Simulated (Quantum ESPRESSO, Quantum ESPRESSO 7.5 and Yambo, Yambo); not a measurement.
# HfS2 (1T monolayer): a self-consistent loop beyond G0W0, cycle by cycle

How far does self-consistency move the gap of HfS2 (1T monolayer)?

Main program and level: Quantum ESPRESSO 7.5 and Yambo 5.3.0; PBE and many-body steps on it, plane waves.

## (1) Set-up

The cell holds 3 atoms: 1 Hf and 2 S. Its edges and angles: a = 3.650 Å, b = 3.650 Å, c = 16.000 Å, α = 90.0°, β = 90.0°, γ = 120.0°. Vacuum lies along c.

The structure was relaxed with PBE. The runs that relaxed it are not among those shown. Spin-orbit coupling is left out unless a step names it.

## (2) Empty states on the mesh, 6×6×1 mesh, 98 bands

This step: Quantum ESPRESSO 7.5; DFT, PBE, plane waves, norm-conserving pseudopotentials.

The sums over transitions need many empty states on a uniform mesh; this step solves for them.

Input file pw.in:

```
&control
  calculation = 'nscf'
  prefix = 'x'
  outdir = 'o'
  pseudo_dir = 'pseudo'
/
&system
  ibrav = 0
  nat = 3
  ntyp = 2
  ecutwfc = 50.0
  nbnd = 98
  force_symmorphic = .true.
/
&electrons
  conv_thr = 1e-9
  electron_maxstep = 80
  diago_full_acc = .true.
  diago_thr_init = 5e-6
/
ATOMIC_SPECIES
  Hf 178.49 Hf.upf
  S 32.06 S.upf
CELL_PARAMETERS angstrom
  3.6503442971 -0.0000000003 0.0000000000
  -1.8251721483 3.1612908940 0.0000000000
  0.0000000000 0.0000000000 16.0000000000
ATOMIC_POSITIONS crystal
  Hf 0.0000000000 0.0000000000 0.5000000000
  S 0.3333333333 0.6666666667 0.5903232058
  S 0.6666666667 0.3333333333 0.4096767942
K_POINTS automatic
  6 6 1 0 0 0
```

Run with:

```sh
> OMP_NUM_THREADS=1 mpirun -n 4 pw.x -nk 4 -in pw.in > pw.out
```

The log of the run:

```text
Program PWSCF v.7.5 starts

     This program is part of the open-source Quantum ESPRESSO suite
     for quantum simulation of materials; please cite
         "P. Giannozzi et al., J. Phys.:Condens. Matter 21 395502 (2009);
         "P. Giannozzi et al., J. Phys.:Condens. Matter 29 465901 (2017);
         "P. Giannozzi et al., J. Chem. Phys. 152 154105 (2020);
     in publications or presentations arising from this work. More details at

     Atomic positions and unit cell read from directory:
     o/x.save/

     Message from routine setup:
[...]
32.4917  33.3769

          k = 0.0000 0.3849 0.0000 (  7430 PWs)   bands (ev):

[...]
29.2292  29.5946  30.1543  30.4600  30.4964  30.5875  30.9545  31.1826
    31.5682  31.8247  31.8629  31.9506  32.4309  32.5925  32.8814  33.1649
    33.4123  33.5525

          k =-0.0000-0.5774 0.0000 (  7426 PWs)   bands (ev):

     [... further k-points ...]

     highest occupied, lowest unoccupied level (ev):    -1.4963   -0.1634

     XML data file, pseudopotentials, collected wavefunctions

=------------------------------------------------------------------------------=
   JOB DONE.
=------------------------------------------------------------------------------=
```

Wall time 15 s (4 MPI ranks of Arm Neoverse V1, shared host); peak memory 0.5 GiB.

Numbers from this step:

| Quantity | Value |
| --- | --- |
| gap | 1.333 eV |
| k of the valence top | 0, 0, 0 |
| k of the conduction bottom | 0, -0.5, 0 |
| least direct gap | 2.101 eV |
| k points computed | 7 |
| lowest point of the top converged band, above the valence top | 33.53 eV |

On this mesh the gap is 1.333 eV.

The density comes from a self-consistent run that is not shown.

## (3) Conversion and set-up

This step: Yambo 5.3.0; conversion and set-up on PBE, plane waves, norm-conserving pseudopotentials.

The states are converted to the many-body program's format and the q mesh is built.

Run with:

```sh
> (cd o/x.save; p2y > p2y.log; mv SAVE ../..); yambo > setup.log
```

The log of the run:

```text
 Yambo, version 5.3.0

 [02] CORE Variables Setup
 =========================

  [02.01] Unit cells
  ==================

  Cell kind             :  HCP
  Atoms in the cell     :  Hf  S
  number of Hf atoms    :  1
  number of S  atoms    :  2

  List of atomic masses
  Mass of Hf    :  178.4900
  Mass of S     :  32.06000

  List of atomic coordinates    : [cc]
  Hf1       :   0.00000   0.00000  15.11781  order 1
  S1       : -0.29953E-10   3.9826       17.849      order 2
  S2       :   3.44908   1.99132  12.38683  order 3

[...]
BZ  Q-points                                      :   36

 K/Q-points units:
 rlu = crystal or reduced units; cc = cartesian coordinates; iku = interal k-units

 Q [1]          [rlu]:  0.000000  0.000000  0.000000
 Q [2]          [rlu]:  0.15520E-16  0.16667       0.0000
 Q [3]          [rlu]:  0.31040E-16  0.33333       0.0000
 Q [4]          [rlu]: -0.46560E-16 -0.50000       0.0000
 Q [5]          [rlu]:  0.166667  0.166667  0.000000
 Q [6]          [rlu]:  0.166667  0.333333  0.000000
 Q [7]          [rlu]:  0.333333  0.333333  0.000000

  [03.01] X indexes
  =================

   [03.01.01] Sigma indexes
   ========================

 [06] Game Over & Game summary
```

## (4) G0W0

G0W0 replaces the xc potential by the self-energy, built once from these orbitals. Only a window of levels is corrected, while the sums run over the empty bands that the input names.

This step: G0W0 on PBE, plane waves, norm-conserving pseudopotentials.

Input file gw1.in:

```
HF_and_locXC
gw0
dyson
ppa
em1d
rim_cut
rim_w
RandQpts= 3000000
RandGvec= 100 RL
CUTGeo= "slab z"
RandGvecW= 9 RL
EXXRLvcs= 50 Ry
VXCRLvcs= 200 Ry
Chimod= "HARTREE"
% BndsRnXp
 1 | 98 |
%
NGsBlkXp= 8 Ry
% LongDrXp
 1 | 1 | 0 |
%
% GbndRnge
 1 | 98 |
%
DysSolver= "n"
ExtendOut
PPAPntXp= 27.21138 eV
% QPkrange
 1 | 7 | 5 | 17 |
%
```

Run with:

```sh
> OMP_NUM_THREADS=1 mpirun -n 4 yambo -F gw1.in -J gw1 -C gw1 > gw1.log
```

The log of the run:

```text
 Yambo, version 5.3.0

 [02] CORE Variables Setup
 =========================

  [... cell, symmetries and grids as in the set-up ...]

  [02.05] Energies & Occupations
  ==============================

  [X] === General ===
  [X] Electronic Temperature                        :  0.000000  0.000000 [eV K]
  [X] Bosonic    Temperature                        :  0.000000  0.000000 [eV K]
  [X] Finite Temperature mode                       : no
  [X] El. density                                   :  0.12998E+24 [cm-3]
  [X] Fermi Level                                   : -1.496331 [eV]

  [X] === Gaps and Widths ===
  [X] Conduction Band Min                           :  1.332935 [eV]
  [X] Valence Band Max                              :  0.000000 [eV]
  [X] Filled Bands                                  :  12
  [X] Empty Bands                                   :   13   98
  [X] Direct Gap                                    :  2.101192 [eV]
  [X] Direct Gap localized at k                     :  1
  [X] Indirect Gap                                  :  1.332935 [eV]
  [X] Indirect Gap between kpts                     :   1   4
  [X] Last valence band width                       :  1.727532 [eV]
  [X] 1st conduction band width                     :  1.477327 [eV]

 [03] Transferred momenta grid and indexing
 ==========================================

 IBZ Q-points                                      :   7
 BZ  Q-points                                      :   36

 K/Q-points units:
 rlu = crystal or reduced units; cc = cartesian coordinates; iku = interal k-units

 Q [1]          [rlu]:  0.000000  0.000000  0.000000
 Q [2]          [rlu]:  0.15520E-16  0.16667       0.0000
 Q [3]          [rlu]:  0.31040E-16  0.33333       0.0000
 Q [4]          [rlu]: -0.46560E-16 -0.50000       0.0000
 Q [5]          [rlu]:  0.166667  0.166667  0.000000
 Q [6]          [rlu]:  0.166667  0.333333  0.000000
 Q [7]          [rlu]:  0.333333  0.333333  0.000000

 [04] Coloumb potential Random Integration (RIM)
 ===============================================

 Performing RIM of v_slab

  [04.01] RIM initialization
  ==========================

  * Diagonal components only detected *

  8 x (sBL volume)        :  0.044240 [a.u.]
  sBZ random points       :  3000000
  Points outside the sBZ  :  24000829
  RL volume               :  0.199079 [a.u.]
  Integrated volume       :  0.199072 [a.u.]

  [04.02] RIM integrals
  =====================

  Gamma point sphere radius             :  0.041160 [a.u.]
  Points outside the sphere             :  2398884
  [Int_sBZ(q=0) 1/q^2]*(Vol_sBZ)^(-1/3) =:  7.559468
                                 should be <:  7.795600

  Summary of Coulomb integrals for non-metallic bands |Q|[au] RIM/Bare

  Q [1] 0.100000E-4 0.969710 * Q [2] 0.175293 1.031939
  Q [5] 0.303617 1.033712 * Q [3] 0.350587 1.028690
  Q [6] 0.463782 1.018975 * Q [4] 0.525880 1.015312
  Q [7] 0.607234 1.011534
  Non-periodic chartesian directions : none
  Optical renormalization            :  30.23562 [au]
  Polarizability dimension           : length

 [05] Coloumb potential CutOffslab
 =================================

 Cut directionsZ
 Slab Cutoff:Z
 Symmetry test passed : yes

 [06] Dipoles
 ============

  [06.01] Setup: observables and procedures
  =========================================

  [WARNING] [x,Vnl] slows the Dipoles computation. To neglect it rename the ns.kb_pp file

 [07] Dynamic Dielectric Matrix (PPA)
 ====================================

 [WR./gw1//ndb.pp]---------------------------------------------------------------
  Brillouin Zone Q/K grids (IBZ/BZ)                :    7   36    7   36
  RL vectors                                       :   9439 [WF]
  Coulomb cutoff potential                         : slab z
  Electronic Temperature                           :  0.000000 [K]
  Bosonic    Temperature                           :  0.000000 [K]
  PPA    diel. fun.  energies                      : Perdew, Burke & Ernzerhof(X)+Perdew, Burke & Ernzerhof(C)
[...]
<6|nlXC|6> = -21.48113 -0.69160E-18 <6|lXC|6> = -13.90238  0.18882E-15
 <7|nlXC|7> = -15.89963  0.54791E-17 <7|lXC|7> = -11.80885 -0.37763E-15
 <8|nlXC|8> = -16.61082  0.26143E-17 <8|lXC|8> = -13.44342  0.37763E-15
 <9|nlXC|9> = -16.61082 -0.86875E-17 <9|lXC|9> = -13.44342 -0.68134E-32
 <10|nlXC|10> = -15.18994  0.52057E-17 <10|lXC|10> = -12.19422  0.22268E-29
[...]
Corrections @ K [2] :  [eV]
[...]
Corrections @ K [3] :  [eV]
[...]
Corrections @ K [4] :  [eV]
[...]
Corrections @ K [5] :  [eV]
[...]
Corrections @ K [6] :  [eV]
[...]
Corrections @ K [7] :  [eV]
[...]
<15|nlXC|15> = -7.796790  0.25554E-17 <15|lXC|15> = -13.60752  0.82607E-16
 <16|nlXC|16> = -7.799239  0.87199E-18 <16|lXC|16> = -13.36724  0.47204E-16
 <17|nlXC|17> = -7.799260 -0.16816E-17 <17|lXC|17> = -13.36726 -0.18882E-15

  [08.01] Hartree-Fock occupations report
  =======================================

  [Hartree-Fock] === General ===
  [Hartree-Fock] Electronic Temperature             :  0.000000  0.000000 [eV K]
  [Hartree-Fock] Bosonic    Temperature             :  0.000000  0.000000 [eV K]
  [Hartree-Fock] Finite Temperature mode            : no
  [Hartree-Fock] El. density                        :  0.12998E+24 [cm-3]
  [Hartree-Fock] Fermi Level                        : -1.496331 [eV]

  [Hartree-Fock] === Gaps and Widths ===
  [Hartree-Fock] Conduction Band Min                :  5.801343 [eV]
  [Hartree-Fock] Valence Band Max                   : -2.424818 [eV]
  [Hartree-Fock] Filled Bands                       :  12
  [Hartree-Fock] Empty Bands                        :   13   98
  [Hartree-Fock] Direct Gap                         :  9.850519 [eV]
  [Hartree-Fock] Direct Gap localized at k          :   4
  [Hartree-Fock] Indirect Gap                       :  8.226161 [eV]
  [Hartree-Fock] Indirect Gap between kpts          :   1   4
  [Hartree-Fock] Last valence band width            :  2.813561 [eV]
  [Hartree-Fock] 1st conduction band width          :  2.758703 [eV]

 [09] Dyson equation: Newton solver
 ==================================

  [09.01] RIM-W interpolation
  ===========================

  [WARNING] RIM-W works only for 2D semiconductors with slab cutoff
  Found compatible q grid: 2D
  q_min[ 1 ]:  0.16667      0.39083E-12   0.0000     [rlu]
   0.166667  0.083333  0.000000 [iku]
  q_min[ 2 ]:  0.15520E-16  0.16667       0.0000     [rlu]
   0.15816E-10  0.16667       0.0000     [iku]
  G-vectors :   9
  G-vectors loaded:   63
  Number of interpolated frequencies:  2

  Evaluating coefficients q = 0
  Evaluating coefficients q = 0

  [09.02] RIM-W integrals
  =======================

  8 x (sBL volume)        :  0.044240 [a.u.]
  sBZ random points       :  3000000
  Points outside the sBZ  :  24000829
  RL volume               :  0.199079 [a.u.]
  Integrated volume       :  0.199072 [a.u.]

  [09.03] RIM integrals
  =====================

  Comparison between head Wc = W - v averages: < Wc > [au] RIM-W/RIM

   < -Wc [Q = 1] > 0.316557E-1 0.367452E-4 * < -Wc [Q = 2] > 0.004661 0.004476
   < -Wc [Q = 3] > 0.839629E-3 0.822921E-3 * < -Wc [Q = 4] > 0.288240E-3 0.285281E-3
   < -Wc [Q = 5] > 0.001222 0.001192 * < -Wc [Q = 6] > 0.404614E-3 0.399948E-3
   < -Wc [Q = 7] > 0.195281E-3 0.193956E-3

  Comparison between head Wc = W - v averages: < Wc > [au] RIM-W/RIM

   < -Wc [G = 1,G`=0] > 0.316557E-1 0.367452E-4 * < -Wc [G = 2,G`=0] >-0.002127 0.000000
   < -Wc [G = 3,G`=0] >-0.002127 0.000000 * < -Wc [G = 4,G`=0] > 0.509705E-4  0.00000
   < -Wc [G = 5,G`=0] > 0.509503E-4  0.00000 * < -Wc [G = 6,G`=0] > 0.114028E-3  0.00000
   < -Wc [G = 7,G`=0] > 0.114064E-3  0.00000 * < -Wc [G = 8,G`=0] >-0.330767E-4  0.00000
   < -Wc [G = 9,G`=0] >-0.330830E-4  0.00000

 [10] G0W0 (W PPA)
 =================

 [  GW  ] Bands range     :    1   98
 [GW/PPA] G damping       :  0.100000 [eV]

 QP @ state[ 1 ] K range:   1   7
 QP @ state[ 1 ] b range:   5  17

  Sc/G bands                                       :    1   98
  Sc/G damping                                     :  0.100000 ev
  Sc bands terminator                              : no
  Sx RL components                                 :   7467

  QP @ state[ 1 ] K range                          :   1   7
  QP @ state[ 1 ] b range                          :   5  17
  GF energies kind                                 : Perdew, Burke & Ernzerhof(X)+Perdew, Burke & Ernzerhof(C)
  GF WF`s kind                                     : Perdew, Burke & Ernzerhof(X)+Perdew, Burke & Ernzerhof(C)
  Xs energies kind                                 : Perdew, Burke & Ernzerhof(X)+Perdew, Burke & Ernzerhof(C)
  Xs WF`s kind                                     : Perdew, Burke & Ernzerhof(X)+Perdew, Burke & Ernzerhof(C)

 [14] Game Over & Game summary
```

Numbers from this step:

| Property | Result |
| --- | --- |
| G0W0 gap on the mesh | 2.979 eV |
| starting gap on the mesh | 1.333 eV |
| k of the valence top | 0, 0, 0 |
| k of the conduction bottom | 0, -0.5, 0 |
| least direct G0W0 gap on the computed points | 4.005 eV |
| Z at the valence top | 0.7591 |
| Z at the conduction bottom | 0.7744 |

The gap on the mesh goes from 1.33 eV to 2.98 eV, a correction of +1.65 eV.

## (5) evGW0, cycle 1

This step: evGW0 on PBE, plane waves, norm-conserving pseudopotentials.

gw2.in, as its differences from gw1.in of step 4:

```diff
@@ -30 +30,2 @@
 %
+GfnQPdb= "E < ./gw1/ndb.QP"
```

Run with:

```sh
> OMP_NUM_THREADS=1 mpirun -n 4 yambo -F gw2.in -J gw2,gw1_W -C gw2 > gw2.log
```

The log of the run:

```text
 Yambo, version 5.3.0

 [02] CORE Variables Setup
 =========================

  [... cell, symmetries and grids as in the set-up ...]

  [02.05] Energies & Occupations
  ==============================

  [X] === General ===
  [X] Electronic Temperature                        :  0.000000  0.000000 [eV K]
  [X] Bosonic    Temperature                        :  0.000000  0.000000 [eV K]
  [X] Finite Temperature mode                       : no
  [X] El. density                                   :  0.12998E+24 [cm-3]
  [X] Fermi Level                                   : -1.496331 [eV]

  [X] === Gaps and Widths ===
  [X] Conduction Band Min                           :  1.332935 [eV]
  [X] Valence Band Max                              :  0.000000 [eV]
  [X] Filled Bands                                  :  12
  [X] Empty Bands                                   :   13   98
  [X] Direct Gap                                    :  2.101192 [eV]
  [X] Direct Gap localized at k                     :  1
  [X] Indirect Gap                                  :  1.332935 [eV]
  [X] Indirect Gap between kpts                     :   1   4
  [X] Last valence band width                       :  1.727532 [eV]
  [X] 1st conduction band width                     :  1.477327 [eV]

 [03] Transferred momenta grid and indexing
 ==========================================

 IBZ Q-points                                      :   7
 BZ  Q-points                                      :   36

 K/Q-points units:
 rlu = crystal or reduced units; cc = cartesian coordinates; iku = interal k-units

 Q [1]          [rlu]:  0.000000  0.000000  0.000000
 Q [2]          [rlu]:  0.15520E-16  0.16667       0.0000
 Q [3]          [rlu]:  0.31040E-16  0.33333       0.0000
[...]
[G+QP] Direct Gap localized at k                  :  1
  [G+QP] Indirect Gap                               :  2.978976 [eV]
  [G+QP] Indirect Gap between kpts                  :   1   4
  [G+QP] Last valence band width                    :  1.961876 [eV]
  [G+QP] 1st conduction band width                  :  1.732542 [eV]

  [coarse-grid] Minimum Bare Gap        [ev]:  1.332935
  [coarse-grid] Minimum Gap Correction  [ev]:  1.646041

  Eqp @ K [1]
  -57.91584 -28.74681 -28.65078 -28.65078 -12.12965 -10.69798  -4.26706  -2.54975
   -2.54955     -1.02622    -0.327677E-3   0.00000      4.00470      4.00475      4.67796      6.28104
    7.76778   7.65753   7.99958   8.25099   8.61908  10.31652  11.09201  11.76563
  Eqp @ K [2]
[...]
Eqp @ K [3]
[...]
Eqp @ K [4]
[...]
Eqp @ K [5]
[...]
Eqp @ K [6]
[...]
Eqp @ K [7]
[...]
-3.581980 -1.887033 -1.886968 -1.961876  4.711518  5.582846  5.583087  7.970636
    7.97080   9.92243  11.13743  11.20467  11.20467  12.28455  12.60309  12.60309

 [08] Dipoles
 ============

  [08.01] Setup: observables and procedures
  =========================================

 [09] Dynamic Dielectric Matrix (PPA)
 ====================================

  Sc/G bands                                       :    1   98
  Sc/G damping                                     :  0.100000 ev
  Sc bands terminator                              : no
  Sx RL components                                 :   7467

  QP @ state[ 1 ] K range                          :   1   7
  QP @ state[ 1 ] b range                          :   5  17
  GF energies kind                                 : Perdew, Burke & Ernzerhof(X)+Perdew, Burke & Ernzerhof(C)+ E < ./gw1/ndb.QP + @E Fit
  GF WF`s kind                                     : Perdew, Burke & Ernzerhof(X)+Perdew, Burke & Ernzerhof(C)
  Xs energies kind                                 : Perdew, Burke & Ernzerhof(X)+Perdew, Burke & Ernzerhof(C)
  Xs WF`s kind                                     : Perdew, Burke & Ernzerhof(X)+Perdew, Burke & Ernzerhof(C)

 [16] Game Over & Game summary
```

This step gave:

```yaml
quasiparticle_gap_on_the_mesh: 3.235 eV
gap_of_the_density_functional_on_the_mesh: 1.333 eV
k_of_the_valence_top: 0, 0, 0
k_of_the_conduction_bottom: 0, -0.5, 0
least_direct_quasiparticle_gap_on_the_computed_points: 4.322 eV
z_at_the_valence_top: 0.7648
z_at_the_conduction_bottom: 0.8088
```

Against G0W0 in Yambo (6×6×1 mesh, 98 bands, screening to 108.8 eV, Godby-Needs plasmon pole), the gap moves by +0.256 eV.

The program's own table gives 3.550 eV, which is too large where the input levels are shifted: this version takes Σc at the unshifted level E₀, yet steps from the shifted one. The value above is the Newton step from E₀, E₀ + Z(Σc + Σx − Vxc), rebuilt from the printed columns.

## (6) evGW0, cycle 2

The corrected levels of the last cycle go back in.

gw3.in, as its differences from gw2.in of step 5:

```diff
@@ -30,2 +30,2 @@
 %
-GfnQPdb= "E < ./gw1/ndb.QP"
+GfnQPdb= "E < ./gw2_fix/ndb.QP"
```

Run with:

```sh
> OMP_NUM_THREADS=1 mpirun -n 4 yambo -F gw3.in -J gw3,gw1_W -C gw3 > gw3.log
```

The log of the run:

```text
 Yambo, version 5.3.0

 [02] CORE Variables Setup
 =========================

  [... cell, symmetries and grids as in the set-up ...]

  [02.05] Energies & Occupations
  ==============================

  [X] === General ===
  [X] Electronic Temperature                        :  0.000000  0.000000 [eV K]
  [X] Bosonic    Temperature                        :  0.000000  0.000000 [eV K]
  [X] Finite Temperature mode                       : no
  [X] El. density                                   :  0.12998E+24 [cm-3]
[...]
Sx RL components                                 :   7467

  QP @ state[ 1 ] K range                          :   1   7
  QP @ state[ 1 ] b range                          :   5  17
  GF energies kind                                 : Perdew, Burke & Ernzerhof(X)+Perdew, Burke & Ernzerhof(C)+ E < ./gw1/ndb.QP + @E Fit+ E < ./gw2_fix/
  GF WF`s kind                                     : Perdew, Burke & Ernzerhof(X)+Perdew, Burke & Ernzerhof(C)
  Xs energies kind                                 : Perdew, Burke & Ernzerhof(X)+Perdew, Burke & Ernzerhof(C)
  Xs WF`s kind                                     : Perdew, Burke & Ernzerhof(X)+Perdew, Burke & Ernzerhof(C)

 [16] Game Over & Game summary
```

Numbers from this step:

```
quasiparticle gap on the mesh                         : 3.273 eV
gap of the density functional on the mesh             : 1.333 eV
k of the valence top                                  : 0, 0, 0
k of the conduction bottom                            : 0, -0.5, 0
least direct quasiparticle gap on the computed points : 4.370 eV
```

Against the cycle before, the gap moves by +0.038 eV.

The program's own table gives 3.629 eV, which is too large where the input levels are shifted: this version takes Σc at the unshifted level E₀, yet steps from the shifted one. The value above is the Newton step from E₀, E₀ + Z(Σc + Σx − Vxc), rebuilt from the printed columns.

(Continued in part 2 of 2.)

[Paths, hosts, dates, memory and timing lines, banners, echoed tables and standing remarks are left out of the program output.]

[Logs are printed without paths, hosts, clocks, repeated set-up lines and the standing remarks that a program may print on its own settings, such as how far it seeks lower states.]

[Runs of the session that timed out or met a known fault of the program may be left out.]

[Hosts, paths, dates, database ids (printed as entryN), source tags and the programs' standing remarks are cut or masked in the printed files.]
